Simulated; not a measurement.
**What do other settings change for zinc-blende AlN, displaced supercell (64 atoms)?**

The cell holds 64 atoms: 32 Al and 32 N. Cell: a = 8.761 Å, b = 8.761 Å, c = 8.760 Å, α = 90.0°, β = 90.0°, γ = 88.3°. It derives from AlN (zinc-blende), repeated 2×2×2. Zinc-blende AlN (a = 4.38 Å), 2 x 2 x 2 conventional cells, xy shear strain +3 %; every coordinate displaced by a Gaussian of 0.03 Å.

Geometry: as built.

Reference run: Kohn-Sham DFT, PBE, PAW (set soft_2), plane waves, cutoff 420 eV, Γ point, fermi-dirac smearing of 0.025 eV.

- r.m.s. force component: 0.7631 eV/Å
- pressure: 4.009 GPa
- gap (highest filled to lowest empty level): 3.072 eV
- SCF cycles: 7
- time: 4 s on 4 threads of Arm Neoverse V2, shared host

Q: Estimate how much each variant changes the results, and its time and memory.
- support functions medium
- support functions low
- support functions high
- support functions medium, radius 3.35 Å
- support functions medium, radius 3.63 Å
- support functions medium, radius 3.87 Å
- support functions medium, radius 4.15 Å
- support functions medium, radius 4.66 Å
- support functions medium, radius 5.18 Å
- scf.occupations.method = "tetrahedron" and scf.occupations.width removed

Differences are against the plane-wave reference (Kohn-Sham DFT, PBE, PAW (set soft_2), plane waves), whose r.m.s. force component is 0.763 eV/Å. Energies are set beside the reference only for runs with its functional, potentials and electron count. Times are for 4 threads of Arm Neoverse V2, shared host. The reference's time includes the DOS, the stress and grids, which some other runs skip.

```
                                                                     run  Δ force, r.m.s. (meV/Å)  share of r.m.s. force (%)  Δ energy (meV/atom)  Δ pressure (GPa)  Δ gap (eV)  cycles     time  host memory (GiB)
                                                               reference                        -                          -                    -                 -           -       7      4 s               0.68
                                                support functions medium                    0.281                     0.0368                -2.72                 -     -3.0e-4      11     45 s                2.2
                                                   support functions low                    0.285                     0.0374                -2.72                 -      -0.001       9     42 s                2.2
                                                  support functions high                    0.295                     0.0386                -2.75                 -     -2.0e-4      13  2.3 min                3.8
                                 support functions medium, radius 3.35 Å                    0.306                     0.0401                -2.72                 -     -2.0e-4      11     44 s                2.1
                                 support functions medium, radius 3.63 Å                    0.294                     0.0385                -2.72                 -     -4.0e-4      11     51 s                2.3
                                 support functions medium, radius 3.87 Å                    0.299                     0.0392                -2.72                 -     -5.0e-4      11     63 s                2.6
                                 support functions medium, radius 4.15 Å                    0.289                     0.0379                -2.72                 -     -2.0e-4      12     86 s                3.1
                                 support functions medium, radius 4.66 Å                    0.294                     0.0385                -2.72                 -     -5.0e-4      11  2.1 min                3.8
                                 support functions medium, radius 5.18 Å                    0.294                     0.0385                -2.72                 -     -4.0e-4      11  3.7 min                5.0
scf.occupations.method = "tetrahedron" and scf.occupations.width removed                    0.005                     7.0e-4                    0                 0           0       7    3.8 s               0.68
```

Among numerical settings the force difference runs from 0.005 meV/Å (scf.occupations.method = "tetrahedron" and scf.occupations.width removed) to 0.31 meV/Å (support functions medium, radius 3.35 Å). At 64 atoms the fastest of the runs at a preset level, support functions low, takes roughly 11 times the time of plane waves (whose run also made extra analyses, so the like-for-like ratio is larger), in 9 SCF cycles against 7. Differences between support functions and plane waves include what basis error the plane-wave run still has. As the radius goes from 3.35 to 5.18 Å, the force difference goes from 0.31 to 0.29 meV/Å, and the time from 44 s to 3.7 min. 

[Logs are printed without paths, hosts, clocks, repeated set-up lines and the standing remarks that a program may print on its own settings, such as how far it seeks lower states.]

[Hosts, paths, dates, database ids (printed as entryN), source tags and the programs' standing remarks are cut or masked in the printed files.]
